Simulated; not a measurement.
**Magnetic state of Mo/1 ML Fe on Mo(001), 2 substrate layers from several starts**

A self-consistent run ends on one state, which hangs on the start. Several orders of Mo/1 ML Fe on Mo(001), 2 substrate layers are therefore started and their energies compared.

Calculated with an electronic-structure code; PBE; plane-wave spin-polarised DFT, collinear, PAW, self-consistent single point; PAW set soft_1.

**1. Starting point**

The cell holds 4 atoms: 3 Mo and 1 Fe. Its edges and angles: a = 3.147 Å, b = 3.147 Å, c = 18.350 Å, α = 90.0°, β = 90.0°, γ = 90.0°. pseudomorphic film on a typed substrate lattice, hard-sphere layer spacings, unrelaxed, 14 A of vacuum. Vacuum lies along c.

**2. Start 1: ferro +**

The first start has every moment pointing the same way.

input.yaml

```yaml
crystal:
  lattice:
    - [3.14683, 0.0, 0.0]
    - [0.0, 3.14683, 0.0]
    - [0.0, 0.0, 18.349637]
  atoms:
    - { symbol: Mo, position: [0.0, 0.0, 0.381479] }
    - { symbol: Mo, position: [0.5, 0.5, 0.467225] }
    - { symbol: Fe, position: [0.0, 0.0, 0.542873], spin: 2.8 }
    - { symbol: Mo, position: [0.5, 0.5, 0.618521] }
magnetization:
  spin_polarized: true
kpoints:
  mp_grid: { grid: [12, 12, 1] }
hamiltonian:
  xc: pbe
  pseudopotentials: { kind: paw, paw: { folder: soft_1 } }
scf:
  occupations: { method: fermi_dirac, width: 0.05 }
  lower_state_search: "off"
checkpoint:
  write: ground.run
  compress: false
  write_wavefunctions: false
  write_every: 100000
output:
  write_density: true
  write_potential: true
  elf: true
  volumetric_format: npy
```

On the command line:

```sh
$ dft run input.yaml --threads 4 --pin off --max-ram 8192MiB --backend cpu --events-out ev --progress --plain --runs-dir out
```

Numbers of over 12 decimals in the logs are rounded to 6 here.

The log of the run:

```text
Engine: dft, aarch64-unknown-linux-gnu
Pseudopotentials: kind: paw
Pseudopotential: Mo, paw, valence charge 14, recommended cutoff 420 eV (normal), soft_1/Mo.paw
Pseudopotential: Fe, paw, valence charge 16, recommended cutoff 420 eV (normal), soft_1/Fe.paw
Functional definition: PBE
  parameter kappa = 0.804
  parameter beta = 0.066725
  exchange = pbe_x(kappa = kappa, mu = beta*pi^2/3)
  correlation = pbe_c(beta = beta)
Crystal: 4 atoms, lattice volume = 181.708 Å³
Basis set: ecut = 420 eV, 3597 PW (Γ)
Bands: 37, of which v1, the nominal top of the filled ones, is band 29 counted from 1 (28 counted from 0)
Symmetry: 8 space group operations
Space group: P4mm (ITA 99), of the structure as read, at distance tolerance 5.7e-5 Å
Magnetic group: BNS 99.163 (UNI 823), of the structure as read, at distance tolerance 5.7e-5 Å
k-points: 28 of 144
Non-local potential: Mo, projectors of the file, l = 0: 3, l = 1: 2, l = 2: 2, l = 3: 1
Non-local potential: Fe, projectors of the file, l = 0: 3, l = 1: 2, l = 2: 3, l = 3: 1
PAW form: soft (Blöchl's): semilocal exchange-correlation on the pseudo side does not see the compensation charge
PAW one-centre angular grid: Mo, 590 points (default); XC on 64 Gauss nodes
PAW one-centre angular grid: Fe, 590 points (default); XC on 64 Gauss nodes
Initial density: superposition of atomic densities (neutral atoms: chi_scale 0, normalization atom)
Starting moments: Σ|m| = 2.8 μB on 1 of 4 sites
Initial wavefunctions: pseudopotential atomic-orbital guess
Functional: x = pbe(κ = 0.804, μ = 0.219515), c = pbe(β = 0.066725)
SCF iter   1: F=—  HF=-19353.158439 eV  |F-HF|=—  |Δ(HF+E_count)|=         —  Δρ=1.42e-1 (↑4.66e-2 ↓1.42e-1)  dr2=1.51e2  dr2_m=6.24e0  M=0.388 μB ∫|m|=0.823 μB  β_m=0.30  ethr=3.10e-3  ⟨swp⟩=9.0  Hψ=9872  notcnv=0
preconditioner: auto → LDOS  [metal: Δε(μ)=0.028 eV  Ē_g=4.925 eV  σ=0.050 eV  W_gap=0.14  n_scr=40 (ndim 8)  ℏωp=14.0 eV  f_vac=0.553  D(μ)=3.23/eV (n_scr^D=10)]
spin=Collinear: LDOS preconditioning applied to the charge; magnetization (m = ρ↑ − ρ↓) channel mixes plain (no charge-response kernel on spin).
SCF iter   2: F=—  HF=-19344.774955 eV  |F-HF|=—  |Δ(HF+E_count)|=    8.38e0  Δρ=4.91e-2 (↑2.34e-2 ↓4.91e-2)  dr2=1.60e1  dr2_m=4.95e-1  M=1.293 μB ∫|m|=1.688 μB  β_m=0.30  ethr=3.10e-3  ⟨swp⟩=3.7  Hψ=4954  notcnv=0  defer=42
SCF iter   3: F=—  HF=-19343.963844 eV  |F-HF|=—  |Δ(HF+E_count)|=   8.11e-1  Δρ=1.73e-2 (↑1.56e-2 ↓1.73e-2)  dr2=4.30e0  dr2_m=5.23e-2  M=1.470 μB ∫|m|=2.157 μB  β_m=1.00  ethr=3.10e-3  ⟨swp⟩=2.7  Hψ=3713  notcnv=0  defer=16
SCF iter   4: F=—  HF=-19344.024520 eV  |F-HF|=—  |Δ(HF+E_count)|=   6.07e-2  Δρ=1.29e-2 (↑1.29e-2 ↓1.23e-2)  dr2=2.39e0  dr2_m=9.85e-3  M=1.496 μB ∫|m|=2.253 μB  β_m=1.00  ethr=3.10e-3  ⟨swp⟩=2.4  Hψ=3019  notcnv=0  defer=19
SCF iter   5: F=—  HF=-19343.934354 eV  |F-HF|=—  |Δ(HF+E_count)|=   9.02e-2  Δρ=7.54e-3 (↑3.14e-3 ↓7.54e-3)  dr2=2.02e-1  dr2_m=3.41e-2  M=1.497 μB ∫|m|=2.471 μB  β_m=1.00  ethr=3.10e-3  ⟨swp⟩=2.1  Hψ=2753  notcnv=0  defer=16
SCF iter   6: F=—  HF=-19343.954336 eV  |F-HF|=—  |Δ(HF+E_count)|=   2.00e-2  Δρ=3.27e-3 (↑1.00e-3 ↓3.27e-3)  dr2=7.07e-2  dr2_m=3.24e-3  M=1.487 μB ∫|m|=2.574 μB  β_m=1.00  ethr=3.49e-4  ⟨swp⟩=2.1  Hψ=2905  notcnv=0  defer=17
SCF iter   7: F=—  HF=-19343.966775 eV  |F-HF|=—  |Δ(HF+E_count)|=   1.24e-2  Δρ=9.86e-4 (↑9.86e-4 ↓6.82e-4)  dr2=2.76e-3  dr2_m=5.05e-4  M=1.481 μB ∫|m|=2.618 μB  β_m=0.30  ethr=1.22e-4  ⟨swp⟩=1.7  Hψ=2342  notcnv=0  defer=17
Mixer restart at iter 7: flushing history
spin-set hold released at iteration 7 (site moments contracting): the magnetisation degrees of freedom join the quasi-Newton model from the next iteration; the mixer history was flushed
SCF iter   8: F=—  HF=-19343.977571 eV  |F-HF|=—  |Δ(HF+E_count)|=   1.08e-2  Δρ=1.13e-3 (↑1.13e-3 ↓6.10e-4)  dr2=2.41e-3  dr2_m=8.94e-4  M=1.484 μB ∫|m|=2.641 μB  β_m=0.64  ethr=4.76e-6  ⟨swp⟩=1.9  Hψ=2533  notcnv=0  defer=16
SCF iter   9: F=—  HF=-19343.990890 eV  |F-HF|=—  |Δ(HF+E_count)|=   1.33e-2  Δρ=1.14e-3 (↑5.22e-4 ↓1.14e-3)  dr2=1.40e-3  dr2_m=1.12e-3  M=1.482 μB ∫|m|=2.736 μB  β_m=0.82  ethr=4.16e-6  ⟨swp⟩=2.0  Hψ=3909  notcnv=0  defer=16
SCF iter  10: F=—  HF=-19343.991239 eV  |F-HF|=—  |Δ(HF+E_count)|=   3.49e-4  Δρ=4.85e-4 (↑4.49e-4 ↓4.85e-4)  dr2=5.98e-5  dr2_m=3.59e-4  M=1.474 μB ∫|m|=2.768 μB  β_m=0.91  ethr=2.41e-6  ⟨swp⟩=1.8  Hψ=2410  notcnv=0  defer=16
SCF iter  11: F=—  HF=-19343.991493 eV  |F-HF|=—  |Δ(HF+E_count)|=   2.54e-4  Δρ=3.64e-4 (↑1.56e-4 ↓3.64e-4)  dr2=4.00e-4  dr2_m=6.59e-5  M=1.459 μB ∫|m|=2.815 μB  β_m=0.96  ethr=1.03e-7  ⟨swp⟩=3.1  Hψ=4225  notcnv=0  defer=15
SCF iter  12: F=—  HF=-19343.991556 eV  |F-HF|=—  |Δ(HF+E_count)|=   6.30e-5  Δρ=1.11e-4 (↑1.01e-4 ↓1.11e-4)  dr2=2.91e-5  dr2_m=1.24e-5  M=1.448 μB ∫|m|=2.837 μB  β_m=0.98  ethr=1.03e-7  ⟨swp⟩=2.1  Hψ=3228  notcnv=0  defer=15
SCF iter  13: F=—  HF=-19343.991582 eV  |F-HF|=—  |Δ(HF+E_count)|=   2.64e-5  Δρ=9.56e-5 (↑9.56e-5 ↓7.41e-5)  dr2=3.93e-5  dr2_m=6.28e-6  M=1.442 μB ∫|m|=2.848 μB  β_m=0.95  ethr=5.02e-8  ⟨swp⟩=2.1  Hψ=3536  notcnv=0  defer=15
SCF iter  14: F=—  HF=-19343.991591 eV  |F-HF|=—  |Δ(HF+E_count)|=   9.09e-6  Δρ=5.48e-5 (↑5.48e-5 ↓3.40e-5)  dr2=8.50e-6  dr2_m=2.31e-6  M=1.436 μB ∫|m|=2.857 μB  β_m=0.97  ethr=5.02e-8  ⟨swp⟩=2.5  Hψ=3608  notcnv=0  defer=15
SCF iter  15: F=—  HF=-19343.991599 eV  |F-HF|=—  |Δ(HF+E_count)|=   7.14e-6  Δρ=2.33e-5 (↑2.33e-5 ↓2.24e-5)  dr2=1.47e-6  dr2_m=5.87e-7  M=1.431 μB ∫|m|=2.865 μB  β_m=0.92  ethr=1.47e-8  ⟨swp⟩=2.4  Hψ=3497  notcnv=0  defer=15
SCF iter  16: F=—  HF=-19343.991600 eV  |F-HF|=—  |Δ(HF+E_count)|=   1.51e-6  Δρ=1.46e-5 (↑1.46e-5 ↓8.77e-6)  dr2=2.46e-7  dr2_m=1.67e-7  M=1.429 μB ∫|m|=2.869 μB  β_m=0.96  ethr=2.54e-9  ⟨swp⟩=2.9  Hψ=4035  notcnv=0  defer=15
SCF iter  17: F=—  HF=-19343.991600 eV  |F-HF|=—  |Δ(HF+E_count)|=   3.14e-7  Δρ=7.18e-6 (↑6.11e-6 ↓7.18e-6)  dr2=3.95e-7  dr2_m=4.89e-8  M=1.428 μB ∫|m|=2.870 μB  β_m=0.98  ethr=1.72e-10  ⟨swp⟩=6.9  Hψ=6905  notcnv=0
SCF iter  18: F=—  HF=-19343.991600 eV  |F-HF|=—  |Δ(HF+E_count)|=   5.07e-8  Δρ=5.97e-6 (↑5.19e-6 ↓5.97e-6)  dr2=1.70e-7  dr2_m=2.41e-8  M=1.427 μB ∫|m|=2.870 μB  β_m=0.99  ethr=4.24e-10  ⟨swp⟩=2.0  Hψ=2798  notcnv=0
SCF iter  19: F=-19343.991601 eV  HF=-19343.991601 eV  |F-HF|=2.67e-8  |Δ(HF+E_count)|=   4.15e-8  Δρ=2.47e-6 (↑2.47e-6 ↓1.55e-6)  dr2=3.44e-8  dr2_m=5.40e-9  M=1.427 μB ∫|m|=2.871 μB  ethr=1.72e-10  ⟨swp⟩=2.0  Hψ=3922  notcnv=0
SCF 1 converged in 19 iterations: F = -19343.991601 eV  dr2 = 3.44e-8
  greatest PAW one-centre occupation: 1.000 electrons in one spin orbital (limit 2), on the Fe atom at site 2 (counted from 0), in its partial waves of l = 1
WARN: The output density's exchange-correlation potential varies sharply where the density is thin. Do not read a vacuum level from v_tot or v_xc, or from such a field of the output density. On a cell that repeats whose density bears no net charge and no dipole along the vacuum's axis use v_es (v_loc + v_h of the components); under efield.dipole_correction with no amplitude use v_es + v_field, which holds any externa [...]
SCF converged after 19 iterations
Magnetization: 1.4271 μB (29.7136 up, 28.2864 down)
Absolute magnetization: 2.8825 μB (∫|ρ↑−ρ↓|, with the PAW one-centre terms)
Spin contamination: 0.6502 ħ² per cell (⟨S²⟩ above its minimum at these occupations)
Per-site moments (μB) at R_I (Å): [(-0.231575, 1.124158), (0.052154, 1.081830), (2.014762, 1.081830), (-0.202865, 1.081830)]
Free energy (F): -19343.991601 eV
Harris-Foulkes:  -19343.991601 eV  (|F-HF|=2.67e-8)
Internal energy: -19343.950386 eV  (E = F + TS)
E sigma→0 (E₀):  -19343.970993 eV
Entropy (-TS):   -0.041215 eV (-10.304 meV/atom)
Fermi energy:    4.001858 eV
--- Per-component energies (eV) ---
  E_band       = -1308.165246
  E_kinetic    = 1585.870016
  E_local      = -49801.306067  (includes V_loc(G=0)·N_el)
  E_nonlocal   = 738.526837
  E_hartree    = 23882.563424
  E_xc         = -631.949703
  E_vxc        = -791.198700  (∫ρ·V_xc dr)
  E_paw        = -11017.855536  (= ΣΔE_a)
  E_vpaw       = -805.191155  (= ΣTr[D̂ρ^β])
  E_aug_tail   = -0.000875  (compensation charges beyond the density's cutoff)
  E_ewald      = 15900.201519
  E_smearing   = -0.041215  (= −TS)
  E_closure    = -0.000000  (closes the sum)
  Σ components = -19343.991601   (vs F -19343.991601, Δ=0.00e0)
--- Band table (eV; the first three rows and the last of 56) ---
  k-point 0 ↑: bands = [... 25 lower, 2.9665, 3.3406, 3.3406, 3.4688, 3.9436, 4.3389, 4.4885, 4.6176, ... 4 higher]
  k-point 1 ↑: bands = [... 25 lower, 3.0127, 3.3158, 3.3994, 3.5169, 4.0047, 4.2075, 4.2512, 4.4782, ... 4 higher]
  k-point 2 ↑: bands = [... 25 lower, 3.0812, 3.4044, 3.4663, 3.5401, 3.6836, 3.8860, 4.5048, 4.5762, ... 4 higher]
  k-point 27 ↓: bands = [... 25 lower, 2.5946, 4.7683, 4.9342, 5.0721, 5.2286, 5.2286, 5.6524, 6.6170, ... 4 higher]
```

Run time: 19 s. Hardware: 4 threads of Arm Neoverse V1, shared host; peak memory 0.71 GiB.

In the SCF lines HF is the Harris–Foulkes energy and dr2 the Hartree energy of the density residual, in eV; the loop may stop once dr2 is under the threshold and the program's other checks hold. Hψ counts applications of the Hamiltonian.

Site moment by atom:

```csv
atom,site moment (μB)
Mo1,-0.23
Mo2,0.05
Fe3,2.01
Mo4,-0.20
```

The run ends ferromagnetic, with moments up to 2.01 μB.

Spin density in the ca plane at fractional y = 0.000, with atoms of Mo and Fe within 0.2 Å of it.

Ten even steps from '0' (-0.1 e/Å³) to '9' (3.2 e/Å³), each cell a mean:
```
00000000000000000000001571000000000000000000
00000000000000000000000110000000000000000000
00000000000000000000000000000000000000000000
00000000000000000000000000000000000000000000
00000000000000000000000000000000000000000000
00000000000000000000000000000000000000000000
00000000000000000000000330000000000000000000
00000000000000000000002893000000000000000000
```
Columns run along c (18.3 Å), rows up along a (3.1 Å). Atoms in or near the plane, at fractional coordinates: Mo at (0.38, 0.00), Fe at (0.54, 0.00).

Valence density in the ca plane at fractional y = 0.000, with atoms of Mo and Fe within 0.2 Å of it. It is the smooth field of the valence electrons, not physical close to the nuclei.

Values in e/Å³, 5 rows by 16 columns, each cell a mean:
```
 0  0  0  0  0  2  4  0  7  2  0  0  0  0  0  0
 0  0  0  0  0  0  1  0  0  0  0  0  0  0  0  0
 0  0  0  0  0  0  0  0  0  0  0  0  0  0  0  0
 0  0  0  0  0  1  1  0  1  0  0  0  0  0  0  0
 0  0  0  0  0  2  5  0 12  3  0  0  0  0  0  0
```
Columns run along c (18.3 Å), rows up along a (3.1 Å). Atoms in or near the plane, at fractional coordinates: Mo at (0.38, 0.00), Fe at (0.54, 0.00).

ELF in the ca plane at fractional y = 0.000, with atoms of Mo and Fe within 0.2 Å of it. It is the smooth field of the valence electrons, not physical close to the nuclei.

Ten even steps from '0' (0.00) to '9' (0.83), each cell a mean:
```
00000000000000277763423784245432110000000000
00000000000001257643542332354432100000000000
00000000000111222234443213444332100000000000
00000000000122333455444334444332100000000000
00000000000112222244444323444332100000000000
00000000000011134434542112454332100000000000
00000000000000268863432553245432100000000000
00000000000000276672323994135443210000000000
```
Columns run along c (18.3 Å), rows up along a (3.1 Å). Atoms in or near the plane, at fractional coordinates: Mo at (0.38, 0.00), Fe at (0.54, 0.00).

**3. Run 2 (antiferro q=(1/2,1/2,0) +−)**

Wavevectors q are in fractions of the reciprocal vectors of the first cell as typed.

Now an order with opposed moments, at the same cutoff and smearing.

This order needs a doubled cell of 8 atoms.

input.yaml, the sections that differ from step 2:

```yaml
crystal:
  lattice:
    - [6.29366, 0.0, 0.0]
    - [3.14683, 3.14683, 0.0]
    - [0.0, 0.0, 18.349637]
  atoms:
    - { symbol: Mo, position: [0.0, 0.0, 0.381479] }
    - { symbol: Mo, position: [0.5, 0.0, 0.381479] }
    - { symbol: Mo, position: [0.0, 0.5, 0.467225] }
    - { symbol: Mo, position: [0.5, 0.5, 0.467225] }
    - { symbol: Fe, position: [0.0, 0.0, 0.542873], spin: 2.8 }
    - { symbol: Fe, position: [0.5, 0.0, 0.542873], spin: -2.8 }
    - { symbol: Mo, position: [0.0, 0.5, 0.618521] }
    - { symbol: Mo, position: [0.5, 0.5, 0.618521] }
kpoints:
  mp_grid: { grid: [6, 12, 1] }
# magnetization, hamiltonian, scf, checkpoint: as in step 2
# output: removed
```

The log of the run:

```text
[...]
Crystal: 8 atoms, lattice volume = 363.416 Å³
Basis set: ecut = 420 eV, 7189 PW (Γ)
Bands: 73, of which v1, the nominal top of the filled ones, is band 58 counted from 1 (57 counted from 0)
Symmetry: 8 space group operations
[...]
k-points: 16 of 72
[...]
Starting moments: Σ|m| = 5.6 μB on 2 of 8 sites
Starting magnetic order: antiferromagnet; a translation exchanges its spin sublattices: spin-degenerate at every k-point
[...]
the translation (0.5, 0, 0) carries every atom to within crystal.symmetry.tolerance of an atom of its element with the starting moment reversed, but both spin channels are solved: the dense FFT box has an odd point count along it
SCF iter   1: F=—  HF=-38706.358838 eV  |F-HF|=—  |Δ(HF+E_count)|=         —  Δρ=1.06e-1 (↑1.06e-1 ↓1.06e-1)  dr2=3.04e2  dr2_m=1.24e1  M=-0.000 μB ∫|m|=1.386 μB  β_m=0.30  ethr=3.10e-3  ⟨swp⟩=9.0  Hψ=10382  notcnv=0  defer=4
[...]
SCF iter  19: F=-38687.921037 eV  HF=-38687.921037 eV  |F-HF|=3.39e-8  |Δ(HF+E_count)|=   2.23e-7  Δρ=2.87e-6 (↑2.86e-6 ↓2.87e-6)  dr2=5.56e-8  dr2_m=2.17e-8  M=-0.000 μB ∫|m|=5.021 μB  ethr=8.62e-11  ⟨swp⟩=1.1  Hψ=6441  notcnv=0
SCF 1 converged in 19 iterations: F = -38687.921037 eV  dr2 = 5.56e-8
[...]
SCF converged after 19 iterations
Magnetization: -0.0000 μB (58.0000 up, 58.0000 down)
Absolute magnetization: 5.0688 μB (∫|ρ↑−ρ↓|, with the PAW one-centre terms)
[...]
Per-site moments (μB) at R_I (Å): [(0.127593, 1.124158), (-0.127551, 1.124158), (-4.88978569594934e-6, 1.081830), (-4.889785696055275e-6, 1.081830), (2.034828, 1.081830), (-2.034820, 1.081830), (-2.1006335144254632e-5, 1.081830), (-2.1006335144463832e-5, 1.081830)]
Free energy (F): -38687.921037 eV
[...]
Internal energy: -38687.823457 eV  (E = F + TS)
E sigma→0 (E₀):  -38687.872247 eV
Entropy (-TS):   -0.097581 eV (-12.198 meV/atom)
Fermi energy:    4.027367 eV
[...]
```

Elapsed: 34 s, on 4 threads; peak memory 1.2 GiB; 2.2 min of CPU time.

Site moment by atom:

```csv
atom,site moment (μB)
Mo1,0.13
Mo2,-0.13
Mo3,0.00
Mo4,0.00
Fe5,2.03
Fe6,-2.03
Mo7,0.00
Mo8,0.00
```

The run ends antiferromagnetic, with moments up to 2.03 μB, 7.77 meV an atom above the first run in free energy.

**4. Order 3, typed as antiferro q=(0,1/2,0) +−**

A self-consistent run from these starting moments shows which magnetic state they lead to.

The cell is doubled to 8 atoms to hold this order.

This run holds the same structure in another cell (a 6.294 → 3.147 Å, b 4.450 → 6.294 Å, γ 45.0 → 90.0°).

input.yaml, the sections that differ from step 3:

```yaml
crystal:
  lattice:
    - [3.14683, 0.0, 0.0]
    - [0.0, 6.29366, 0.0]
    - [0.0, 0.0, 18.349637]
  atoms:
    - { symbol: Mo, position: [0.0, 0.0, 0.381479] }
    - { symbol: Mo, position: [0.0, 0.5, 0.381479] }
    - { symbol: Mo, position: [0.5, 0.25, 0.467225] }
    - { symbol: Mo, position: [0.5, 0.75, 0.467225] }
    - { symbol: Fe, position: [0.0, 0.0, 0.542873], spin: 2.8 }
    - { symbol: Fe, position: [0.0, 0.5, 0.542873], spin: -2.8 }
    - { symbol: Mo, position: [0.5, 0.25, 0.618521] }
    - { symbol: Mo, position: [0.5, 0.75, 0.618521] }
kpoints:
  mp_grid: { grid: [12, 6, 1] }
# magnetization, hamiltonian, scf, checkpoint: as in step 3
```

The log of the run:

```text
[...]
Crystal: 8 atoms, lattice volume = 363.416 Å³
Basis set: ecut = 420 eV, 7123 PW (Γ)
Bands: 73, of which v1, the nominal top of the filled ones, is band 58 counted from 1 (57 counted from 0)
Symmetry: 4 space group operations
[...]
k-points: 28 of 72
[...]
Starting moments: Σ|m| = 5.6 μB on 2 of 8 sites
[...]
Per-site moments (μB) at R_I (Å): [(0.023234, 1.124158), (-0.023234, 1.124158), (1.4726299052712748e-6, 1.081830), (1.47262990555323e-6, 1.081830), (2.036449, 1.081830), (-2.036448, 1.081830), (-2.023579163961186e-6, 1.081830), (-2.023579163979468e-6, 1.081830)]
Free energy (F): -38687.965625 eV
[...]
Internal energy: -38687.876640 eV  (E = F + TS)
E sigma→0 (E₀):  -38687.921133 eV
Entropy (-TS):   -0.088985 eV (-11.123 meV/atom)
Fermi energy:    3.958086 eV
[...]
[key lines of the parts left out:]
SCF converged after 18 iterations
Magnetization: -0.0000 μB (58.0000 up, 58.0000 down)
```

Wall time 59 s (4 threads); peak memory 1.4 GiB.

Site moment by atom:

```csv
atom,site moment (μB)
Mo1,0.02
Mo2,-0.02
Mo3,0.00
Mo4,0.00
Fe5,2.04
Fe6,-2.04
Mo7,0.00
Mo8,0.00
```

The run ends antiferromagnetic, with moments up to 2.04 μB, 2.20 meV an atom above the first run in free energy.

**5. Ranking**

Lowest of the starts tried; no proof of the ground state. Ranking, by row:

```csv
typed order,final state,order kept,energy over the lowest (meV an atom),energy (meV a magnetic atom),largest moment (μB),net moment (μB a cell),atoms
ferro +,ferromagnetic,yes,0,0,2.015,1.427,4
"antiferro q=(0,1/2,0) +-",antiferromagnetic,yes,2.197,8.788,2.036,0,8
"antiferro q=(1/2,1/2,0) +-",antiferromagnetic,yes,7.77,31.08,2.035,0,8
```

**6. Against a Heisenberg model**

Couplings from a run on the lowest state (constrained moments), for some of the shells:

```csv
pair,distance (Å),mean J (meV),range within the shell (meV)
Fe–Fe,3.15,4.49,0
Fe–Fe,4.45,-0.418,0
Fe–Fe,6.29,-0.177,0
```

With E = −Σ J e·e over ordered pairs, summed pair by pair out to 7.04 Å, the orders cost (meV a magnetic atom):

```csv
typed order,self-consistent,from the couplings
ferro +,0.0,0.0
"antiferro q=(0,1/2,0) +-",8.8,11.7
"antiferro q=(1/2,1/2,0) +-",31.1,30.0
```

**7. What came out**

* lowest state found: ferromagnetic (typed ferro +)
* largest site moment in that state: 2.01 μB
* net moment a cell in that state: 1.43 μB
* next state: antiferromagnetic, 8.79 meV a magnetic atom higher

What this shows: Of the runs that finished, the ferromagnetic state from the start «ferro +» lies lowest, with moments up to 2.01 μB, 8.8 meV a magnetic atom below the next, an antiferromagnetic state. The moments on Fe change by no more than 2 % between the orders, so they keep their size. The couplings rank the orders as the self-consistent runs do; the largest miss is 2.88 meV, on an order at 8.79 meV. These are free energies at a smearing of 0.05 eV.

To bear in mind: Only free energies at a smearing of 0.05 eV are compared; with states at the Fermi level the differences shift at zero width. Only the starts of this study were tried, which is no proof of the ground state: further patterns and wavevectors are not in the ranking. The program's own search for lower states was off in the run that this rests on.

[Logs and program files are shortened in this print: banners, set-up blocks, solver, clock and traceback lines can be left out without a mark of their own.]

[Logs are printed without paths, hosts, clocks, repeated set-up lines and the standing remarks that a program may print on its own settings, such as how far it seeks lower states.]

[Hosts, paths, dates, database ids (printed as entryN), source tags and the programs' standing remarks are cut or masked in the printed files.]

[Where a cell is said to come from a database of computed structures, the database is the Materials Project.]
